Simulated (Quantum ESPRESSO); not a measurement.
# Gap and tunnelling decay at a withheld lattice constant: TlCl, caesium chloride type

Method. Quantum ESPRESSO 7.5 (pw.x, pwcond.x with ikind = 0), PBE, GBRV ultrasoft, cubic crystals. κ is the slowest decay along [001] at mid-gap among three points across the current.

```
a (Å)  gap on the mesh (eV)  κ (1/Å)
3.727                 1.851    0.140
3.846                 2.106    0.168
3.965                 2.310    0.193
4.084                 2.461    0.218
```

To predict: What are gap and κ at a = 4.203 Å?

**Fit.** A line through the rows at 3.965 and 4.084 Å gives a gap of 2.310 + 2.000 × (2.461 − 2.310) = 2.61 eV and κ = 0.243 1/Å. The two-band model κ = 0.5123 √(m* E_g/4) needs m* = 0.246 at 3.965 Å; with that mass and the new gap, κ = 0.205 1/Å.

**The withheld run.** The gap is 2.561 eV and κ = 0.240 1/Å. The line misses the gap by +0.051 eV and κ by +1.3 %; the two-band estimate misses κ by −14.5 %.

**Limits.** The structure type is imposed. Local and semilocal gaps and decay constants are too small; no spin-orbit coupling. For an indirect gap m* is a fitting number alone.

Measured cost of this study's runs, whether or not they are used above (PBE, TlCl, 2 atoms), all on 2 MPI ranks of Intel Xeon 6975P-C (Granite Rapids), shared host:

| program | run | k-mesh | cutoff | runs | wall time |
| --- | --- | --- | --- | --- | --- |
| Quantum ESPRESSO's pw.x | SCF | 6×6×6 | 40 Ry | 5 | 3.8 to 4.6 s each |
| Quantum ESPRESSO's pwcond.x | complex bands | – | – | 5 | 27 to 44 s each |

Each time is that of one step. Some steps read the files of earlier runs, which need not all be listed here.

[Logs are printed without paths, hosts, clocks, repeated set-up lines and the standing remarks that a program may print on its own settings, such as how far it seeks lower states.]
